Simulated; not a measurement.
## What other settings do to the phonons of CuRhSeO (built on the sites of a database entry of CuRhO2)

Wanted: the effect of changed and faulty phonon settings on CuRhSeO (built on the sites of a database entry of CuRhO2).

Calculated with an electronic-structure code; DFT PBEsol, scalar-relativistic, plane waves, PAW.

The structure was built from a prototype and need not be the compound's stable phase.

### 1. Set-up

It takes space group R3m (No. 160, trigonal). Conventional cell: a = 3.413 Å, b = 3.413 Å, c = 18.850 Å, α = 90.00°, β = 90.00°, γ = 120.00°. Nearest to Cu lie 1 O at 1.79 Å and 1 Se at 2.23 Å. Nearest to Rh lie 3 O at 2.22 Å and 3 Se at 2.33 Å. Nearest to O lie 1 Cu at 1.79 Å and 3 Rh at 2.22 Å. Se has 1 Cu at 2.23 Å and 3 Rh at 2.33 Å nearest. Farther neighbours and most contacts between anions are not listed.

### 2. Modes at Γ

The cell comes from relaxations at this level that are not shown. The zone centre is the only wavevector solved here; it holds the modes that light can see, as far as symmetry allows. The response to a homogeneous field gives the Born charges and the dielectric tensor, and its change with displacement the Raman tensors.

Contents of input.yaml:

```yaml
crystal:
  lattice:
    - [1.7064332035, 0.9852096694, 6.2832333542]
    - [-1.7064332035, 0.9852096694, 6.2832333542]
    - [0.0, -1.9704193388, 6.2832333542]
  atoms:
    - { symbol: Cu, position: [0.0102210348, 0.0102210348, 0.0102210348] }
    - { symbol: Rh, position: [0.4925944177, 0.4925944177, 0.4925944177] }
    - { symbol: O, position: [0.1052586302, 0.1052586302, 0.1052586302] }
    - { symbol: Se, position: [0.8919259173, 0.8919259173, 0.8919259173] }
kpoints:
  mp_grid: { grid: [9, 9, 9] }
hamiltonian:
  xc: pbesol
scf:
  occupations: { method: fixed }
output:
  eigenvalues: true
phonons:
  method: dfpt
  dielectric: true
  rigid_motions: translations
  raman: true
```

Launch:

```bash
$ dft run input.yaml --threads 8 --pin off --max-ram 14336MiB --backend cpu --events-out ev --progress --plain --runs-dir out
```

Numbers of over 12 decimals in the logs are rounded to 6 here.

Output:

```text
Engine: dft, x86_64-unknown-linux-gnu
Pseudopotentials: kind: paw
Pseudopotential: Cu, paw, valence charge 19, recommended cutoff 420 eV (normal), Cu.paw
Pseudopotential: Rh, paw, valence charge 17, recommended cutoff 420 eV (normal), Rh.paw
Pseudopotential: O, paw, valence charge 6, recommended cutoff 420 eV (normal), O.paw
Pseudopotential: Se, paw, valence charge 16, recommended cutoff 420 eV (normal), Se.paw
Functional definition: PBEsol
  exchange = pbesol_x
  correlation = pbesol_c
Crystal: 4 atoms, lattice volume = 63.380 Å³
Basis set: ecut = 420 eV, 1221 PW (Γ), exchange–correlation on 90×90×90 points (8 copies of the dense FFT grid, shifted against one another)
Bands: 35, of which v1, the nominal top of the filled ones, is band 29 counted from 1 (28 counted from 0)
Symmetry: 6 space group operations
k-points: 205 of 729 (irreducible under 2 space group operations, time reversal used)
Non-local potential: Cu, projectors of the file, l = 0: 3, l = 1: 2, l = 2: 3, l = 3: 1
Non-local potential: Rh, projectors of the file, l = 0: 3, l = 1: 2, l = 2: 2, l = 3: 1
Non-local potential: O, projectors of the file, l = 0: 2, l = 1: 2, l = 2: 1
Non-local potential: Se, projectors of the file, l = 0: 2, l = 1: 2, l = 2: 3, l = 3: 1
PAW form: soft (Blöchl's): semilocal exchange-correlation on the pseudo side does not see the compensation charge
PAW frozen core: Cu, regenerated for the run's functional, and the local potential with it (the file was generated under x = pbe(κ = 0.804, μ = 0.219515), c = pbe(β = 0.066725))
PAW frozen core: Rh, regenerated for the run's functional, and the local potential with it (the file was generated under x = pbe(κ = 0.804, μ = 0.219515), c = pbe(β = 0.066725))
PAW frozen core: O, regenerated for the run's functional, and the local potential with it (the file was generated under x = pbe(κ = 0.804, μ = 0.219515), c = pbe(β = 0.066725))
PAW frozen core: Se, regenerated for the run's functional, and the local potential with it (the file was generated under x = pbe(κ = 0.804, μ = 0.219515), c = pbe(β = 0.066725))
PAW one-centre angular grid: Cu, 590 points (default); XC on 64 Gauss nodes
PAW one-centre angular grid: Rh, 590 points (default); XC on 64 Gauss nodes
PAW one-centre angular grid: O, 110 points (default); XC on 64 Gauss nodes
PAW one-centre angular grid: Se, 590 points (default); XC on 64 Gauss nodes
Initial density: superposition of atomic densities (neutral atoms: chi_scale 0, normalization atom), corrected by the library's trained network
Initial wavefunctions: pseudopotential atomic-orbital guess
Functional: x = pbesol(κ = 0.804, μ = 0.123457), c = pbesol(β = 0.046)
SCF iter   1: F=—  HF=-18911.346225 eV  |F-HF|=—  |Δ(HF+E_count)|=         —  Δρ=1.24e-2  dr2=7.15e-2  ethr=1.77e-3  ⟨swp⟩=4.8  Hψ=24537  notcnv=0  defer=806
preconditioner: auto → Resta (q_TF=auto, 2.688 Å⁻¹)  ε∞=8.8  [insulator: Δε(μ)=0.745 eV  Ē_g=9.419 eV  n_scr=22 (ndim 8)  ℏωp=26.4 eV  f_vac=0.073  ε∞_Penn≈8.8]
SCF iter   2: F=—  HF=-18911.332433 eV  |F-HF|=—  |Δ(HF+E_count)|=   1.38e-2  Δρ=5.60e-3  dr2=1.86e-2  ethr=1.23e-4  ⟨swp⟩=2.0  Hψ=11859  notcnv=0  defer=812
SCF iter   3: F=—  HF=-18911.330764 eV  |F-HF|=—  |Δ(HF+E_count)|=   1.67e-3  Δρ=5.25e-3  dr2=1.14e-2  ethr=3.20e-5  ⟨swp⟩=2.0  Hψ=12798  notcnv=0  defer=817
SCF iter   4: F=—  HF=-18911.328771 eV  |F-HF|=—  |Δ(HF+E_count)|=   1.99e-3  Δρ=1.36e-3  dr2=1.38e-3  ethr=1.96e-5  ⟨swp⟩=2.0  Hψ=8960  notcnv=0  defer=817
SCF iter   5: F=—  HF=-18911.328512 eV  |F-HF|=—  |Δ(HF+E_count)|=   2.59e-4  Δρ=5.06e-4  dr2=2.83e-4  ethr=2.37e-6  ⟨swp⟩=2.2  Hψ=10294  notcnv=0  defer=813
SCF iter   6: F=—  HF=-18911.328483 eV  |F-HF|=—  |Δ(HF+E_count)|=   2.86e-5  Δρ=2.63e-4  dr2=4.68e-5  ethr=4.88e-7  ⟨swp⟩=2.2  Hψ=9199  notcnv=0  defer=642
SCF iter   7: F=—  HF=-18911.328480 eV  |F-HF|=—  |Δ(HF+E_count)|=   3.73e-6  Δρ=1.26e-4  dr2=1.14e-5  ethr=8.07e-8  ⟨swp⟩=2.0  Hψ=10086  notcnv=0  defer=331
SCF iter   8: F=—  HF=-18911.328477 eV  |F-HF|=—  |Δ(HF+E_count)|=   2.72e-6  Δρ=5.00e-5  dr2=1.53e-6  ethr=1.96e-8  ⟨swp⟩=2.3  Hψ=9351  notcnv=0  defer=329
SCF iter   9: F=—  HF=-18911.328399 eV  |F-HF|=—  |Δ(HF+E_count)|=   7.80e-5  Δρ=1.85e-5  dr2=1.65e-7  ethr=2.63e-9  ⟨swp⟩=2.2  Hψ=10399  notcnv=0  defer=329
SCF iter  10: F=—  HF=-18911.328399 eV  |F-HF|=—  |Δ(HF+E_count)|=   5.64e-8  Δρ=9.08e-6  dr2=3.94e-8  ethr=2.84e-10  ⟨swp⟩=2.0  Hψ=10058  notcnv=0  defer=329
SCF iter  11: F=—  HF=-18911.328399 eV  |F-HF|=—  |Δ(HF+E_count)|=   1.29e-9  Δρ=4.69e-6  dr2=1.20e-8  ethr=6.79e-11  ⟨swp⟩=2.1  Hψ=11904  notcnv=0  defer=329
SCF iter  12: F=—  HF=-18911.328399 eV  |F-HF|=—  |Δ(HF+E_count)|=   1.08e-9  Δρ=1.76e-6  dr2=1.87e-9  ethr=2.07e-11  ⟨swp⟩=2.8  Hψ=12312  notcnv=0  defer=329
SCF iter  13: F=—  HF=-18911.328399 eV  |F-HF|=—  |Δ(HF+E_count)|=  2.91e-10  Δρ=1.22e-6  dr2=9.49e-10  ethr=3.22e-12  ⟨swp⟩=2.0  Hψ=8879  notcnv=0  defer=329
SCF iter  14: F=-18911.328399 eV  HF=-18911.328399 eV  |F-HF|=7.28e-12  |Δ(HF+E_count)|=  8.00e-11  Δρ=1.97e-7  dr2=2.41e-11  ethr=1.00e-12  ⟨swp⟩=10.2  Hψ=44299  notcnv=0
SCF 1 converged in 14 iterations: F = -18911.328399 eV  dr2 = 2.41e-11
  greatest PAW one-centre occupation: 1.000 electrons in one spin orbital (limit 2), on the Cu atom at site 0 (counted from 0), in its partial waves of l = 0
NSCF: frozen V_eff on 10 k-points
DFPT response loops at Γ: preconditioner auto → Resta (q_TF=auto, 2.688 Å⁻¹)  ε∞=8.9 (no band partly filled); β = 1.00, the filter's whole step (`scf.mixing.beta` (0.50) is not read by the response loops at its default; to damp them type it under 1.00, their step now; it binds the ground state too); Broyden in place of MSR1
── the response to a field inside a basis, on 12×12×12 k-points: an SCF that follows is theirs, and a resumed run solves both again ──
Bands: 30, of which v1, the nominal top of the filled ones, is band 29 counted from 1 (28 counted from 0)
k-points: 182
Initial density: handed on by an earlier stage of this run
Initial wavefunctions: pseudopotential atomic-orbital guess (no wavefunctions were taken with the density)
Eigensolver: Dense (182 Hₖ)
SCF iter   1: F=—  HF=-18911.291404 eV  |F-HF|=—  |Δ(HF+E_count)|=         —  Δρ=4.27e-4  dr2=2.26e-5  ethr=1.00e-1
preconditioner: auto → Resta (q_TF=auto, 2.688 Å⁻¹)  ε∞=21.2  [insulator: Δε(μ)=0.732 eV  Ē_g=5.874 eV  n_scr=22 (ndim 8)  ℏωp=26.4 eV  f_vac=0.068  ε∞_Penn≈21.2]
SCF iter   2: F=—  HF=-18911.291412 eV  |F-HF|=—  |Δ(HF+E_count)|=   7.45e-6  Δρ=3.02e-4  dr2=2.87e-5  ethr=3.90e-8
SCF iter   3: F=—  HF=-18911.291415 eV  |F-HF|=—  |Δ(HF+E_count)|=   2.92e-6  Δρ=1.77e-4  dr2=9.06e-6  ethr=3.90e-8
SCF iter   4: F=—  HF=-18911.291413 eV  |F-HF|=—  |Δ(HF+E_count)|=   2.13e-6  Δρ=8.97e-5  dr2=3.62e-6  ethr=1.56e-8
SCF iter   5: F=—  HF=-18911.291412 eV  |F-HF|=—  |Δ(HF+E_count)|=   5.63e-7  Δρ=1.58e-5  dr2=8.97e-8  ethr=6.25e-9
SCF iter   6: F=—  HF=-18911.291412 eV  |F-HF|=—  |Δ(HF+E_count)|=   1.31e-7  Δρ=1.32e-5  dr2=9.10e-8  ethr=1.55e-10
SCF iter   7: F=—  HF=-18911.291412 eV  |F-HF|=—  |Δ(HF+E_count)|=   6.32e-9  Δρ=4.11e-6  dr2=9.84e-9  ethr=1.55e-10
SCF iter   8: F=—  HF=-18911.291412 eV  |F-HF|=—  |Δ(HF+E_count)|=   1.62e-9  Δρ=2.07e-6  dr2=3.01e-9  ethr=1.70e-11
SCF iter   9: F=—  HF=-18911.291412 eV  |F-HF|=—  |Δ(HF+E_count)|=  8.37e-10  Δρ=1.19e-6  dr2=6.85e-10  ethr=5.19e-12
SCF iter  10: F=-18911.291412 eV  HF=-18911.291412 eV  |F-HF|=3.64e-12  |Δ(HF+E_count)|=  7.28e-11  Δρ=2.41e-7  dr2=5.91e-11  ethr=1.18e-12
SCF 1 converged in 10 iterations: F = -18911.291412 eV  dr2 = 5.91e-11
DFPT response loops at Γ: preconditioner auto → Resta (q_TF=auto, 2.688 Å⁻¹)  ε∞=9.1 (no band partly filled); β = 1.00, the filter's whole step (`scf.mixing.beta` (0.50) is not read by the response loops at its default; to damp them type it under 1.00, their step now; it binds the ground state too); Broyden in place of MSR1
DFPT response loops at Γ: mixed as the last ones told, above
WARN: field response: ε∞ stands inside a basis, on 12×12×12 points; the force constants stand on the 9×9×9 k-mesh, whose period is 12.48 times the interband length at k = (0.0000, 0.3333, 0.3333), direct gap 0.984 eV, under 14: take them and everything formed from them as unconverged, and compare with a denser kpoints.mp_grid
SCF converged after 14 iterations
Free energy (F): -18911.328399 eV
Harris-Foulkes:  -18911.328399 eV  (|F-HF|=7.28e-12)
Internal energy: -18911.328399 eV  (E = F + TS)
E sigma→0 (E₀):  -18911.328399 eV
Fermi energy:    11.021167 eV
--- Per-component energies (eV) ---
  E_band       = -1044.328544
  E_kinetic    = 1166.675572
  E_local      = -9987.500977  (includes V_loc(G=0)·N_el)
  E_nonlocal   = 211.082342
  E_hartree    = 4347.231105
  E_xc         = -483.517691
  E_vxc        = -581.950777  (∫ρ·V_xc dr)
  E_paw        = -7175.055335  (= ΣΔE_a)
  E_vpaw       = -547.099679  (= ΣTr[D̂ρ^β])
  E_aug_tail   = 0.002809  (compensation charges beyond the density's cutoff)
  E_ewald      = -6991.772365
  E_core_change = 1.526140  (= ΣΔE_core)
  E_smearing   = -0.000000  (= −TS)
  E_closure    = -0.000000  (closes the sum)
  Σ components = -18911.328399   (vs F -18911.328399, Δ=0.00e0)
--- Band table (eV; the first three rows and the last of 205) ---
  k-point 0: bands = [... 25 lower, 9.5182, 9.9263, 10.0141, 10.0141, 13.5042, 14.5955, 14.5955, 17.8460, ... 2 higher]
  k-point 1: bands = [... 25 lower, 9.5109, 9.9743, 10.1873, 10.3912, 13.6824, 13.9828, 14.4032, 18.6287, ... 2 higher]
  k-point 2: bands = [... 25 lower, 9.5858, 10.1367, 10.4437, 10.7746, 12.9888, 14.0250, 14.1883, 18.7211, ... 2 higher]
  k-point 204: bands = [... 25 lower, 9.4932, 10.3545, 10.8643, 10.9655, 13.5635, 14.1207, 15.3898, 16.6477, ... 2 higher]
--- Phonons (Γ-DFPT): 8 representative perturbations + reference, on 205 of 729 k-points (Σ response iterations 29) ---
  k mesh reduced under 2 symmetry operations, with k and −k counted as one. Each operation leaves every solved perturbation unchanged. A smaller set is not considered because the run solves the response to a homogeneous field
  ASR residual: 7.329e-5 → 0.000e0 eV/Å²; symmetrization residual: 6.127e-6 eV/Å²
  ASR residual per site (eV/Å²): 4.17e-5 7.33e-5 4.50e-5 2.25e-5
  Γ frequencies (cm⁻¹): 0.00 0.00 0.00 101.84 101.84 259.11 259.11 263.57 332.17 361.78 361.78 648.58
  ε∞ (high-frequency dielectric tensor):
       15.031483     0.000000    -0.000000
        0.000000    15.031483    -0.000000
       -0.000000    -0.000000    13.192713
  ε⁰ (static dielectric tensor: ions relaxed, cell fixed):
       20.947452    -0.000000     0.000000
       -0.000000    20.947452    -0.000000
        0.000000    -0.000000    13.940057
  ε⁰ − ε∞ (ionic part):
        5.915969    -0.000000     0.000000
       -0.000000     5.915969    -0.000000
        0.000000    -0.000000     0.747344
  softest optical mode at Γ: 101.84 cm⁻¹; the repairs (sum rule, projections) moved no ω² at Γ by more than (1.42 cm⁻¹)²
  Born effective charges Z* (e; rows j = field, columns β = displacement):
    site 0:
        -0.28572   -0.00000   -0.00000
        -0.00000   -0.28572   -0.00000
        -0.00000   -0.00000    0.95736
    site 1:
         1.26874   -0.00000    0.00000
         0.00000    1.26874   -0.00000
         0.00000   -0.00000   -0.18536
    site 2:
        -2.81078   -0.00000   -0.00000
        -0.00000   -2.81078    0.00000
        -0.00000    0.00000   -2.05478
    site 3:
         1.82776    0.00000    0.00000
         0.00000    1.82776   -0.00000
         0.00000   -0.00000    1.28278
  Z* charge neutrality: 5.890e-3 e pre-enforcement
  solved inside a basis spanned on kpoints, on 12×12×12 k-points transformed towards the longest dipole: ε∞ is read to err by 5.6e-2, Z* by 2.4e-2 e (field_mesh: kpoints solves on kpoints); Z* is corrected for what the basis lacks
  Raman tensors (in the event stream and the table raman_tensors.tsv): an entry may err by 2.1e0 Å², one of the second-order susceptibility by 1.8e1 pm/V (basis, points and sum rule); their sum over the sites missed zero by 8.232e-4 Å² ahead of its enforcement
  optical modes at Γ without the LO–TO term, one row a degenerate level:
      ω (cm⁻¹)  modes    IR ((D/Å)²/amu)  static Raman (Å⁴/amu)  depolarisation
        101.84      2             0.8889                13.4825           0.750
        259.11      2            10.7147              1866.3884           0.750
        263.57      1             0.0103              1053.9885           0.003
        332.17      1             0.8464              3749.2744           0.066
        361.78      2            13.9145                41.3944           0.750
        648.58      1             6.0529               900.9003           0.355
  optical modes at Γ + LO–TO along q̂ = [1.0000, 0.0000, 0.0000]:
      ω (cm⁻¹)  modes    IR ((D/Å)²/amu)  static Raman (Å⁴/amu)  depolarisation
        101.84      1             0.4444                 6.7413           0.750
        105.42      1             0.2453                30.5751           0.750
        259.11      1             5.3573               933.1942           0.750
        263.57      1             0.0103              1053.9885           0.003
        276.71      1             3.1827               385.4549           0.750
        332.17      1             0.8464              3749.2744           0.066
        361.78      1             6.9573                20.6972           0.750
        386.37      1             9.3311               518.4796           0.750
        648.58      1             6.0529               900.9003           0.355
  optical modes at Γ + LO–TO along q̂ = [0.0000, 1.0000, 0.0000]:
      ω (cm⁻¹)  modes    IR ((D/Å)²/amu)  static Raman (Å⁴/amu)  depolarisation
        101.84      1             0.4444                 6.7413           0.750
        105.42      1             0.2453                30.5751           0.750
        259.11      1             5.3573               933.1942           0.750
        263.57      1             0.0103              1053.9885           0.003
        276.71      1             3.1827               385.4549           0.750
        332.17      1             0.8464              3749.2744           0.066
        361.78      1             6.9573                20.6972           0.750
        386.37      1             9.3311               518.4796           0.750
        648.58      1             6.0529               900.9003           0.355
  optical modes at Γ + LO–TO along q̂ = [0.0000, 0.0000, 1.0000]:
      ω (cm⁻¹)  modes    IR ((D/Å)²/amu)  static Raman (Å⁴/amu)  depolarisation
        101.84      2             0.8889                13.4825           0.750
        259.11      2            10.7147              1866.3884           0.750
        263.62      1             0.0086              1159.5252           0.001
        335.25      1             0.7682              2188.0159           0.058
        361.78      2            13.9145                41.3944           0.750
        660.46      1             6.1328               282.1102           0.069
```

Elapsed: 13 min, on 8 threads of AMD EPYC 7R43, shared host; peak memory 3.5 GiB.

In the SCF lines HF is the Harris–Foulkes energy and dr2 the Hartree energy of the density residual, in eV; the loop may stop once dr2 is under the threshold and the program's other checks hold. Hψ counts applications of the Hamiltonian.

Numbers from this step:

```yaml
gap_on_the_k_mesh: 0.7528 eV
volume_per_atom: 15.85 Å³
sum_rule_residual_before_enforcement: 7.33e-5 eV/Å²
miss_of_the_charge_sum_rule: 0.005890 e
estimated_error_of_the_dielectric_tensor: 0.05561
estimated_error_of_the_born_charges: 0.02400 e
point_group: 3m
highest_optical_mode_at_the_zone_centre_no_lo_to_term: 648.6 cm⁻¹
lowest_optical_zone_centre_mode: 101.8 cm⁻¹
mean_high_frequency_dielectric_constant: 14.42
largest_born_charge_third_of_the_trace: -2.559 e
mean_static_dielectric_constant: 18.61
top_of_the_zone_centre_spectrum_with_the_field: 660.5 cm⁻¹
```

Without the LO-TO term. Patterns of degenerate modes are one choice out of their space. The modes at Γ (shares of kinetic energy by element, %):

| mode | frequency (cm⁻¹) | symmetry | Cu % | Rh % | O % | Se % |
| --- | --- | --- | --- | --- | --- | --- |
| 1 | 0.0 | acoustic | 24 | 39 | 6 | 30 |
| 2 | 0.0 | acoustic | 24 | 39 | 6 | 30 |
| 3 | 0.0 | acoustic | 24 | 39 | 6 | 30 |
| 4 | 101.8 | E | 74 | 16 | 0 | 10 |
| 5 | 101.8 | E | 74 | 16 | 0 | 10 |
| 6 | 259.1 | E | 0 | 19 | 31 | 49 |
| 7 | 259.1 | E | 0 | 19 | 31 | 49 |
| 8 | 263.6 | A1 | 54 | 41 | 5 | 0 |
| 9 | 332.2 | A1 | 8 | 19 | 4 | 70 |
| 10 | 361.8 | E | 1 | 26 | 63 | 10 |
| 11 | 361.8 | E | 1 | 26 | 63 | 10 |
| 12 | 648.6 | A1 | 14 | 1 | 85 | 0 |

Displacements in mode 5 (101.8 cm⁻¹), the largest set to 1:
```
Cu1 -0.04  1.00  0.00
Rh2  0.01 -0.36  0.00
O3   0.00 -0.02  0.00
Se4  0.01 -0.33  0.00
```

Displacements in mode 9 (332.2 cm⁻¹), the largest set to 1:
```
Cu1  0.00  0.00 -0.38
Rh2  0.00  0.00 -0.45
O3   0.00  0.00 -0.50
Se4  0.00  0.00  1.00
```

Before it was imposed, the acoustic sum rule was missed by 7.3e-5 eV/Å² and the charge sum rule by 0.0059 e. Small misses are needed for a sound result but don't prove that mesh and cutoff are converged. The lowest optical mode is real, 102 cm⁻¹.

The log warns of the k mesh: “the force constants stand on the 9×9×9 k-mesh, whose period is 12.48 times the interband length at k = (0.0000, 0.3333, 0.3333), direct gap 0.984 eV, under 14: take them and everything formed from them as unconverged”.

### 3. Test: Raman on, field off

The change under test: Raman on, field off. Against the base run the input also has a cap on SCF iterations.

Changes to input.yaml since step 2:

```diff
@@ -16,2 +16,3 @@
   occupations: { method: fixed }
+  max_iter: 100
 output:
@@ -20,4 +21,3 @@
   method: dfpt
-  dielectric: true
-  rigid_motions: translations
+  dielectric: false
   raman: true
```

Output:

```text
Error: invalid value for `phonons.raman`: set without dielectric: true under method: dfpt — Raman tensors are formed of the response to a field; remove raman, or set dielectric: true
```

Elapsed: 0.07 s, on 8 threads; peak memory 0.038 GiB.

The program refused the input before any cycle.

The program's message: “Error: invalid value for `phonons.raman`: set without dielectric: true under method: dfpt — Raman tensors are formed of the response to a field; remove raman, or set dielectric: true”

The fault put into the input: Raman tensors without the field response.

### 4. What came out

```json
{
  "highest optical mode at the zone centre (no LO-TO term), base": "649 cm⁻¹",
  "lowest optical zone-centre mode, base": "102 cm⁻¹"
}
```

In words: With Raman on, field off the run was refused at the start: Raman tensors without the field response. With the field response the log warns that the k mesh is coarse for the force constants too, so the frequencies may not be converged. The starting cell was built on a prototype and not taken from a measurement, so the phase need not exist. These are harmonic frequencies at zero temperature: anharmonic shifts, linewidths and thermal expansion are left out.

[Logs are printed without paths, hosts, clocks, repeated set-up lines and the standing remarks that a program may print on its own settings, such as how far it seeks lower states.]

[Hosts, paths, dates, database ids (printed as entryN), source tags and the programs' standing remarks are cut or masked in the printed files.]
